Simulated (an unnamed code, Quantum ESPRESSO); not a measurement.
# Mode couplings of AlAu in the L11 ordering in a second program, part 6 of 6

Each step names its level of theory.

So far, highest frequency, solved or plainly interpolated (cm⁻¹): step 4 (second program, linear response: Methfessel–Paxton smearing …) 304; step 6 (cutoff 408.171 eV) 304. The relaxed cell has a = 3.162, c = 12.045 Å (conventional setting).

The structure was built from a prototype and need not be the compound's stable phase.

## 7. Resistivity: Methfessel–Paxton smearing of 0.2 eV (continued)

Level of this step: DFT PBE, scalar-relativistic, plane waves, PAW (unnamed code).

Some points of the scattering mesh along the symmetry lines, up to three branches each (those of largest λ), at most 39 rows; the frequencies are those of the scattering step, which can differ from the solved and plainly interpolated ones; single rows converge slowly. Mode couplings:

```
    q1      q2      q3  branch  ħω (meV)     λ_q  half width (meV)
0.1667  0.1667  0.1667       1      3.26   0.215           0.00257
0.1667  0.1667  0.1667       2      3.26   0.215           0.00257
0.1667  0.1667  0.1667       3      6.07  0.0666           0.00276
0.3333  0.3333  0.3333       1      5.46   0.208           0.00697
0.3333  0.3333  0.3333       2      5.46   0.208           0.00697
0.3333  0.3333  0.3333       6     32.76  0.0495            0.0597
   0.5       0       0       1      7.34   0.102           0.00619
   0.5       0       0       2       8.4  0.0712           0.00565
   0.5       0       0       5     26.64   0.212             0.169
0.3333       0       0       1      6.65   0.122           0.00606
0.3333       0       0       2      7.81  0.0858           0.00588
0.3333       0       0       5     24.56   0.237             0.161
0.1667       0       0       1      4.21   0.282           0.00562
0.1667       0       0       3      6.67   0.149           0.00743
0.1667       0       0       5     19.98   0.215            0.0964
0.3333       0  0.3333       1       4.7   0.185           0.00459
0.3333       0  0.3333       2       5.9   0.141            0.0055
0.3333       0  0.3333       5     25.29   0.117             0.084
0.1667       0  0.1667       1      2.65   0.418           0.00331
0.1667       0  0.1667       2      4.02   0.188           0.00341
0.1667       0  0.1667       5     20.07   0.129            0.0583
```

Largest shares of lambda; single rows converge slowly. Strongest modes:

| q1 | q2 | q3 | star | branch | ħω (meV) | λ_q | half width (meV) |
| --- | --- | --- | --- | --- | --- | --- | --- |
| 0 | 0.08333 | 0.08333 | 6 | 1 | 1.368 | 0.7879 | 0.001658 |
| 0.08333 | 0.1667 | 0.25 | 12 | 1 | 3.754 | 0.3359 | 0.005322 |
| 0 | 0.08333 | 0.1667 | 12 | 1 | 2.996 | 0.3305 | 0.003334 |
| 0 | 0.1667 | -0.25 | 12 | 5 | 24.41 | 0.279 | 0.1869 |
| 0.08333 | 0.25 | -0.08333 | 12 | 5 | 23.01 | 0.2603 | 0.1549 |
| 0.08333 | 0.1667 | -0.25 | 12 | 5 | 25.37 | 0.2556 | 0.1848 |
| 0.08333 | 0.1667 | 0.1667 | 6 | 1 | 2.088 | 0.5109 | 0.002505 |
| 0.08333 | 0.1667 | -0.1667 | 12 | 5 | 23.53 | 0.2548 | 0.1586 |

300 K. Table of cumulative share of the conductivity, along x by mean free path:

```csv
mean free path (nm),"cumulative share of the conductivity, along x"
3.98,0.00331
4.47,0.00393
5.01,0.00559
5.62,0.0184
6.31,0.0468
7.08,0.0985
7.94,0.234
8.91,0.432
10,0.609
11.2,0.806
12.6,0.883
14.1,0.961
15.8,0.999
```

Resistivity by mesh:

```csv
mesh,T (K),mean rho (μΩ cm)
12x12x12,20,0.09972
12x12x12,300,8.91
12x12x12,800,24.56
6x6x6,20,0.1084
6x6x6,300,9.82
6x6x6,800,27.15
3x3x3,20,0.4973
3x3x3,300,28.69
3x3x3,800,56.3
```

No LO-TO term; unit eigenvectors of the mass-weighted matrix. The modes at Γ (shares of kinetic energy by element, %):

| mode | frequency (cm⁻¹) | symmetry | Al % | Au % |
| --- | --- | --- | --- | --- |
| 1 | 0.0 | unnamed | 12 | 88 |
| 2 | 0.0 | unnamed | 12 | 88 |
| 3 | 0.0 | unnamed | 12 | 88 |
| 4 | 141.2 | Eu | 88 | 12 |
| 5 | 141.2 | Eu | 88 | 12 |
| 6 | 233.2 | A2u | 88 | 12 |

Displacements in mode 4 (141.2 cm⁻¹), the largest set to 1:
```
Al1  0.00  1.00 -1.00
Au2  0.00 -0.14  0.14
```

Displacements in mode 6 (233.2 cm⁻¹), the largest set to 1:
```
Al1  1.00  1.00  1.00
Au2 -0.14 -0.14 -0.14
```

Phonopy on the run's constants, 21x21x21 mesh, Gaussian sigma 2.2 cm⁻¹. The modes by wavenumber; read off at these points; values in 1/cm⁻¹/cell:

| wavenumber (cm⁻¹) | Al | Au |
| --- | --- | --- |
| -10.0 | 0 | 0 |
| 0.0 | 1.0e-5 | 5.0e-5 |
| 10.0 | 8.6e-5 | 6.7e-4 |
| 20.0 | 3.4e-4 | 0.00293 |
| 30.0 | 8.5e-4 | 0.00852 |
| 40.0 | 0.00183 | 0.0226 |
| 50.0 | 0.00419 | 0.0707 |
| 56.6 | 0.00495 | 0.100 |
| 60.0 | 0.00356 | 0.0792 |
| 70.0 | 0.0011 | 0.0351 |
| 80.0 | 8.9e-4 | 0.0358 |
| 90.0 | 2.8e-4 | 0.0196 |
| 100.0 | 2.1e-6 | 5.9e-4 |
| 110.0 | 0 | 0 |
| 120.0 | 0 | 0 |
| 130.0 | 0 | 0 |
| 140.0 | 0.00193 | 2.1e-4 |
| 150.0 | 0.0257 | 0.00147 |
| 157.6 | 0.0528 | 0.00284 |
| 160.0 | 0.0457 | 0.00228 |
| 170.0 | 0.0223 | 9.5e-4 |
| 180.0 | 0.0166 | 6.0e-4 |
| 190.0 | 0.0134 | 4.1e-4 |
| 200.0 | 0.0229 | 5.8e-4 |
| 207.1 | 0.035 | 0.00108 |
| 210.0 | 0.0336 | 0.00105 |
| 220.0 | 0.00752 | 2.8e-4 |
| 230.0 | 1.3e-4 | 1.3e-5 |
| 240.0 | 0.00826 | 6.8e-4 |
| 250.0 | 0.0618 | 0.00382 |
| 260.0 | 0.0223 | 6.3e-4 |
| 270.0 | 0.00322 | 3.9e-5 |
| 280.0 | 1.4e-5 | 0 |
| 290.0 | 0 | 0 |

The crystal's axes are tilted against x, y and z, so components by x, y and z mix them. Some states were left unconverged by the eigensolver. By its own test the run is not converged in the mesh. λ = 0.567 and 8.91 μΩ cm at 300 K. The run's own test puts 25 % between its two finest meshes on the component of the resistivity at 300 K that moves most, so it is not converged.

## 8. Outcome

- run: PBE, q 2×2×2, k 6×6×6, scattering 12×12×12 (Methfessel–Paxton smearing of 0.2 eV)
- coupling constant λ: 0.567
- log mean phonon energy ħω_log: 10.9 meV
- states at the Fermi level: 0.358 states/eV/spin/cell
- resistivity at 300 K, principal values: 7.38, 9.68, 9.68 μΩ cm
- Drude plasma energy: 8.62 eV
- resistivity times mean free path: 7.96 × 10⁻¹⁶ Ω m²
- change between its two finest scattering meshes: λ 6 %, resistivity at 300 K 25 %
- time of that run: 44 s
- coupling λ by Gaussian sums at 0.2 eV, Quantum ESPRESSO, GBRV, cutoff 612 eV, q 2×2×2, k 8×8×8: 0.705
- coupling λ by Gaussian sums at 0.2 eV, Quantum ESPRESSO, GBRV, cutoff 408 eV, q 2×2×2, k 8×8×8: 0.705

In words: On the last rung that gave a resistivity at the base settings (q 2×2×2, k 6×6×6, scattering 12×12×12), AlAu in the L11 ordering has λ = 0.57 and a phonon-limited resistivity of 8.91 μΩ cm at 300 K. Under gradient-corrected functionals ph.x can misplace modes where the density is low; no frozen-phonon run checks these frequencies. In the last run that gave them, λ from the Gaussian sums still varies by a factor of 2.4 between widths of 0.1 and 0.4 eV; these sums hold few wavevectors and leave out the zone centre. The coupling is moderate (λ = 0.57 in the run with Methfessel–Paxton smearing of 0.2 eV), so phonons raise the electrons' mass at the Fermi surface by about 57 %. Values of ρ(T) under 50 K rest on the softest modes, mostly interpolated ones, and are the least sure of the table. The high-temperature form ρ = 2π k_B T λ_tr/(ħ ε₀ ω_p²) gives 9.26 μΩ cm along x at 300 K, against 8.91 from the Boltzmann equation. The three lowest branches give 60 % of λ. By the run's own test, which takes the component that moves most, the resistivity at 300 K moves by 25 % between its two finest scattering meshes, so it is not converged. In the run quoted no mode is imaginary at the wavevectors of the 2×2×2 mesh; wavevectors off that mesh are interpolated. Only scattering by harmonic phonons counts; impurities, grain boundaries and thermal expansion are left out. Spin–orbit coupling, left out here, matters for Au. The crystal's axes are tilted against x, y and z, so components by x, y and z (plasma energy, λ_tr, Hall coefficient) mix them and can look isotropic. The structure was built by hand as an ordered model, and its stability against other phases was not tested.

Measured cost of this study's runs, whether or not they are used above (PBE, AlAu, 2 atoms), on shared hosts:

| program | run | k-mesh | cutoff | q-mesh | dense mesh | hardware | wall time |
| --- | --- | --- | --- | --- | --- | --- | --- |
| unnamed code | cell relaxation | 12×12×12 | 420 eV | – | – | 4 threads of Arm Neoverse V2 | 4.5 s |
| unnamed code | DFPT phonons and electron-phonon coupling | 6×6×6 | 420 eV | 2×2×2 | 12×12×12 | 4 threads of Arm Neoverse V2 | 44 s |

Each time is that of one step. Some steps read the files of earlier runs, which need not all be listed here.

[Logs are printed without paths, hosts, clocks, repeated set-up lines and the standing remarks that a program may print on its own settings, such as how far it seeks lower states.]

[Hosts, paths, dates, database ids (printed as entryN), source tags and the programs' standing remarks are cut or masked in the printed files.]

[This study's Quantum ESPRESSO runs used version 7.5.]
